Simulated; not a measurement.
Computed results, one entry a study.

```
! title: 3-layer Cl-SnSn-Cl chair (AA) in a perpendicular field
! method: plane-wave DFT, PBE-D3(BJ), built-in PAW (and 4 further levels or steps)
! program: unnamed code
! settings of one run: cutoff 420 eV, 12×12×1 k-mesh, smearing width 0.02585 eV, 3 layers, stack 3-layer Cl-SnSn-Cl chair (AA), PAW set soft 2
! cost: 11 runs, 50 min in all on 4 threads of Intel Xeon Platinum 8259CL at 2.50GHz (Skylake/Cascade Lake), shared host (the runs of this entry)
! notes: The program’s warnings: xc potential rough in thin density. The field series itself is without spin-orbit coupling.
! gap without field: none
! work function, upper face: 6.40 eV
! equivalent conductor thickness, atoms held: 20.7 Å
! largest split over 2k that stays linear in k at 0.2 V/Å: 0.236 eV Å
CELL_PARAMETERS angstrom
4.85797 0.00000 0.00000
-2.42899 4.20713 0.00000
0.00000 0.00000 39.14265
ATOMIC_POSITIONS crystal
Cl 0.66667 0.33333 0.22993
Sn 0.66667 0.33333 0.29050
Sn 0.33333 0.66667 0.30789
Cl 0.33333 0.66667 0.36843
Cl 0.66667 0.33333 0.43081
Sn 0.66667 0.33333 0.49135
Sn 0.33333 0.66667 0.50865
Cl 0.33333 0.66667 0.56919
Cl 0.66667 0.33333 0.63157
Sn 0.66667 0.33333 0.69211
Sn 0.33333 0.66667 0.70950
Cl 0.33333 0.66667 0.77007
```

[Logs are printed without paths, hosts, clocks, repeated set-up lines and the standing remarks that a program may print on its own settings, such as how far it seeks lower states.]

[Hosts, paths, dates, database ids (printed as entryN), source tags and the programs' standing remarks are cut or masked in the printed files.]

[Maps of the electrostatic potential energy from the program leave out the sawtooth potential of an applied field or a dipole correction, so their vacuum need not be flat; planar profiles and work functions include it.]
